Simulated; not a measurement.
# Simulated STM of Zr2CCl2 MXene, 3 layers, AB, part 4 of 4

Wanted: filled- and empty-state images of Zr2CCl2 MXene, 3 layers, AB.

Plane-wave DFT, PBE-D3(BJ), built-in PAW (the session's first sound run).

So far, work function, upper face (eV): step 3 (images and spectra, PBE D3(BJ)) 4.22; step 4 (another functional: hamiltonian.xc = "r2scan") 4.20; step 5 (another functional: hamiltonian.xc = "rpbe") 4.12.

### 6. The same run with other settings

This step: plane-wave DFT, PBE-D3(BJ), built-in PAW; Tersoff-Hamann images.

A run with a changed input: it repeats the earlier run that gave the images with kpoints.mp_grid.grid from [24, 24, 1] to [5, 5, 1]; its output block differs too.

File input.yaml:

```yaml
crystal:
  lattice:
    - [3.4071252078, 0.0, 0.0]
    - [-1.7035626039, 2.9506569839, 0.0]
    - [0.0, 0.0, 41.3573283218]
  atoms:
    - { symbol: Cl, position: [0.3333333333, 0.6666666667, 0.2055258486] }
    - { symbol: Zr, position: [0.6666666667, 0.3333333333, 0.2487253306] }
    - { symbol: C, position: [0.0, 0.0, 0.2777397912] }
    - { symbol: Zr, position: [0.3333333333, 0.6666666667, 0.306777925] }
    - { symbol: Cl, position: [0.6666666667, 0.3333333333, 0.3498391428] }
    - { symbol: Cl, position: [0.6666666667, 0.3333333333, 0.4332542429] }
    - { symbol: Zr, position: [0.0, 0.0, 0.4763183324] }
    - { symbol: C, position: [0.3333333333, 0.6666666667, 0.5053308501] }
    - { symbol: Zr, position: [0.6666666667, 0.3333333333, 0.5343463935] }
    - { symbol: Cl, position: [0.0, 0.0, 0.577349924] }
    - { symbol: Cl, position: [0.3333333333, 0.6666666667, 0.6502219848] }
    - { symbol: Zr, position: [0.6666666667, 0.3333333333, 0.6932260264] }
    - { symbol: C, position: [0.0, 0.0, 0.7222622322] }
    - { symbol: Zr, position: [0.3333333333, 0.6666666667, 0.751272055] }
    - { symbol: Cl, position: [0.6666666667, 0.3333333333, 0.7944741514] }
kpoints:
  mp_grid: { grid: [5, 5, 1] }
hamiltonian:
  xc: pbe
  dispersion: d3bj
scf:
  occupations: { method: fermi_dirac, width: 0.05 }
  convergence: { dr2_threshold: 1.0e-09 }
  n_extra_bands: 24
efield:
  axis: 3
  dipole_correction: true
  ramp_position: 0.97
  ramp_width: 0.06
output:
  band_densities: [{ e_range: [-2.0, 0] }, { e_range: [0, 2.0] }]
  write_potential: true
  write_density: true
  volumetric_format: npy
```

Launch:

```
dft run input.yaml --threads 8 --pin off --max-ram 12288MiB --backend cpu --events-out ev --progress --plain --runs-dir out
```

Numbers of over 12 decimals in the logs are rounded to 6 here.

The program printed:

```text
[...]
Crystal: 15 atoms, lattice volume = 415.776 Å³
Basis set: ecut = 420 eV, 8155 PW (Γ)
Bands: 87, of which v1, the nominal top of the filled ones, is band 63 counted from 1 (62 counted from 0)
Symmetry: 6 space group operations
[...]
k-points: 5 of 25 (time reversal used)
[...]
SCF iter   1: F=—  HF=-32360.276903 eV  |F-HF|=—  |Δ(HF+E_count)|=         —  Δρ=3.53e-3  dr2=3.12e-1  ethr=1.77e-3  p=-0.000 e·Å  D=-1.26e-5 V/Å  ΔV_dip=0.00 eV  dr2_dipole=1.25e-2  V_vac-E_F(+/−)=4.92/4.92 eV  ⟨swp⟩=6.2  Hψ=1835  notcnv=0  defer=21
[...]
SCF iter  11: F=-32360.253333 eV  HF=-32360.253333 eV  |F-HF|=8.73e-11  |Δ(HF+E_count)|=  1.27e-10  Δρ=1.73e-7  dr2=2.08e-10  ethr=1.00e-12  p=-0.000 e·Å  D=-7.13e-5 V/Å  ΔV_dip=0.00 eV  dr2_dipole=2.18e-11  V_vac-E_F(+/−)=4.37/4.37 eV  ⟨swp⟩=14.8  Hψ=1496  notcnv=0
SCF 1 converged in 11 iterations: F = -32360.253333 eV  dr2 = 2.08e-10
[...]
SCF converged after 11 iterations
Free energy (F): -32360.253333 eV
[...]
Internal energy: -32360.217374 eV  (E = F + TS)
E sigma→0 (E₀):  -32360.235353 eV
Entropy (-TS):   -0.035959 eV (-2.397 meV/atom)
Fermi energy:    5.736951 eV
Dipole field:    D = -0.000067 V/Å  (p = -0.000154 e·Å, saw-weighted, corrected)
Work function:   Φ+ = 4.3746 eV   Φ− = 4.3718 eV
[...]
--- Band table (eV; the first three rows and the last of 5) ---
  k-point 0: bands = [... 59 lower, 3.1674, 5.8507, 5.8507, 5.8530, 5.8530, 5.8534, 5.8534, 6.2623, ... 20 higher]
  k-point 1: bands = [... 59 lower, 2.9375, 4.8897, 4.8992, 4.9096, 6.6150, 6.6227, 6.6263, 6.6298, ... 20 higher]
  k-point 2: bands = [... 59 lower, 3.0550, 3.8071, 3.8235, 3.8403, 7.8094, 7.8874, 7.9580, 8.0567, ... 20 higher]
  k-point 4: bands = [... 59 lower, 2.8481, 5.0782, 5.1134, 5.1525, 7.2521, 7.3016, 7.3500, 7.8091, ... 20 higher]
--- Band densities, each state counted as filled ---
  window                                       electrons  max residual (eV)  cut levels
  e_range: [-2, 0]                              5.760000             3.0e-6           0
  e_range: [0, 2]                               7.440000             4.4e-4           0
```

It took 7.5 s on 8 threads of Arm Neoverse N1, shared host; peak memory 1.2 GiB; 56 s of CPU time.

| quantity | this run | earlier run | difference |
| --- | --- | --- | --- |
| work function, upper face (eV) | 4.375 | 4.224 | 0.15 |
| dipole along the normal (e·Å) | -1.54e-4 | -9.76e-5 | -5.6e-5 |
| decay constant at -2 V (Å⁻¹) | 1.333 | 1.314 | 0.019 |
| corrugation at -2 V, setpoint from 3.5 Å (Å) | 0.2710 | 0.2662 | 0.0048 |
| decay constant at +2 V (Å⁻¹) | 0.9030 | 0.9066 | -0.0036 |
| corrugation at +2 V, setpoint from 3.5 Å (Å) | 0.05754 | 0.07514 | -0.018 |

What moves beyond 0.01 in its unit (for the dipole 0.5 % and 5e-5 e·Å, for corrugations under 0.1 Å a tenth of their size): work function, upper face (+0.15 eV), corrugation at +2 V, setpoint from 3.5 Å (-0.0176 Å), decay constant at -2 V (+0.0191 Å⁻¹) and dipole along the normal (-5.63e-05 e·Å).

The change shows in the results, which are not taken further.

### 7. A changed input

Another changed input: it repeats the earlier run that gave the images with kpoints.mp_grid.grid from [24, 24, 1] to [19, 19, 1] and basis.ecutwfc to 25.7 Ry; its output block differs too.

Changes to input.yaml since step 6:

```diff
@@ -22,3 +22,3 @@
 kpoints:
-  mp_grid: { grid: [5, 5, 1] }
+  mp_grid: { grid: [19, 19, 1] }
 hamiltonian:
@@ -40 +40,3 @@
   volumetric_format: npy
+basis:
+  ecutwfc: "25.7 Ry"
```

The program printed:

```text
Warning: basis.ecutwfc = 349.666313 eV is below the records' recommended 420 eV, and the density's cutoff is lower with it unless basis.ecutrho_ratio is high enough to keep the records' density cutoff: compare with a run at a higher cutoff
[...]
Crystal: 15 atoms, lattice volume = 415.776 Å³
Basis set: ecut = 349.666313 eV, 6139 PW (Γ)
Bands: 87, of which v1, the nominal top of the filled ones, is band 63 counted from 1 (62 counted from 0)
Symmetry: 6 space group operations
[...]
k-points: 40 of 361 (time reversal used)
[...]
SCF iter   1: F=—  HF=-32360.115070 eV  |F-HF|=—  |Δ(HF+E_count)|=         —  Δρ=2.91e-3  dr2=3.24e-1  ethr=1.77e-3  p=-0.000 e·Å  D=-1.23e-5 V/Å  ΔV_dip=0.00 eV  dr2_dipole=2.70e-2  V_vac-E_F(+/−)=4.80/4.80 eV  ⟨swp⟩=6.2  Hψ=14434  notcnv=0  defer=226
[...]
SCF iter   9: F=-32360.094959 eV  HF=-32360.094959 eV  |F-HF|=6.91e-11  |Δ(HF+E_count)|=   5.90e-9  Δρ=3.04e-7  dr2=5.47e-10  ethr=1.00e-12  p=-0.000 e·Å  D=-1.55e-5 V/Å  ΔV_dip=0.00 eV  dr2_dipole=3.45e-12  V_vac-E_F(+/−)=4.23/4.23 eV  ⟨swp⟩=14.3  Hψ=14047  notcnv=0
SCF 1 converged in 9 iterations: F = -32360.094959 eV  dr2 = 5.47e-10
[...]
SCF converged after 9 iterations
Free energy (F): -32360.094959 eV
[...]
Internal energy: -32360.055457 eV  (E = F + TS)
E sigma→0 (E₀):  -32360.075208 eV
Entropy (-TS):   -0.039502 eV (-2.633 meV/atom)
Fermi energy:    5.868835 eV
Dipole field:    D = -0.000014 V/Å  (p = -0.000032 e·Å, saw-weighted, corrected)
Work function:   Φ+ = 4.2260 eV   Φ− = 4.2253 eV
[...]
--- Band table (eV; the first three rows and the last of 40) ---
  k-point 0: bands = [... 59 lower, 3.1732, 5.8663, 5.8663, 5.8696, 5.8696, 5.8708, 5.8708, 6.2815, ... 20 higher]
  k-point 1: bands = [... 59 lower, 3.1415, 5.7851, 5.7880, 5.7895, 5.9277, 5.9307, 5.9321, 6.3042, ... 20 higher]
  k-point 2: bands = [... 59 lower, 3.0647, 5.5476, 5.5508, 5.5531, 6.1025, 6.1050, 6.1069, 6.3855, ... 20 higher]
  k-point 39: bands = [... 59 lower, 2.8507, 6.2826, 6.3056, 6.3216, 6.5175, 6.5539, 6.5848, 7.1755, ... 20 higher]
--- Band densities, each state counted as filled ---
  window                                       electrons  max residual (eV)  cut levels
  e_range: [-2, 0]                              5.806094             3.8e-6           0
  e_range: [0, 2]                               8.969529             4.9e-4           0
```

Run time: 42 s. Hardware: 8 threads; peak memory 2.1 GiB; 5.5 min of CPU time.

| quantity | this run | earlier run | difference |
| --- | --- | --- | --- |
| work function, upper face (eV) | 4.226 | 4.224 | 0.0015 |
| decay constant at -2 V (Å⁻¹) | 1.315 | 1.314 | 0.0010 |
| corrugation at -2 V, setpoint from 3.5 Å (Å) | 0.2699 | 0.2662 | 0.0036 |
| decay constant at +2 V (Å⁻¹) | 0.9049 | 0.9066 | -0.0017 |
| corrugation at +2 V, setpoint from 3.5 Å (Å) | 0.07210 | 0.07514 | -0.0030 |

Nothing in the table moves by 0.01 in its unit. The run took 9 SCF cycles against 10.

The change did no harm here.

### 8. Results

```
work function                                                         : 4.22 eV
filled states, sample bias -1.2 V, setpoint the mean density at 3.5 Å : corrugation 0.24 Å, highest over Cl
filled states, sample bias -2 V, setpoint the mean density at 3.5 Å   : corrugation 0.27 Å, highest over Cl
filled states, sample bias -2.8 V, setpoint the mean density at 3.5 Å : corrugation 0.27 Å, highest over Cl
empty states, sample bias +1.2 V, setpoint the mean density at 3.5 Å  : corrugation 0.11 Å, highest over Cl
empty states, sample bias +2 V, setpoint the mean density at 3.5 Å    : corrugation 0.075 Å, highest over Cl
empty states, sample bias +2.8 V, setpoint the mean density at 3.5 Å  : corrugation 0.077 Å, highest over Cl
```

The bright spots lie over Cl in the filled states and over Cl in the empty states, with corrugations from 0.075 to 0.27 Å. Between 3 and 5 Å the density falls as exp(−2κz) with κ from 0.90 to 1.32 Å⁻¹, so the current drops by a factor of 6.1 to 14 per ångström. The Tersoff-Hamann model takes an s-wave tip and leaves out forces between tip and sample. The main runs have no spin polarisation; a magnetic state could lie lower and would change these results. Spin-orbit coupling is left out. The MXene's terminations sit over the metal atoms of its far layer; the site over carbon or nitrogen, which some compounds prefer, was not run.

[Logs are printed without paths, hosts, clocks, repeated set-up lines and the standing remarks that a program may print on its own settings, such as how far it seeks lower states.]

[Hosts, paths, dates, database ids (printed as entryN), source tags and the programs' standing remarks are cut or masked in the printed files.]
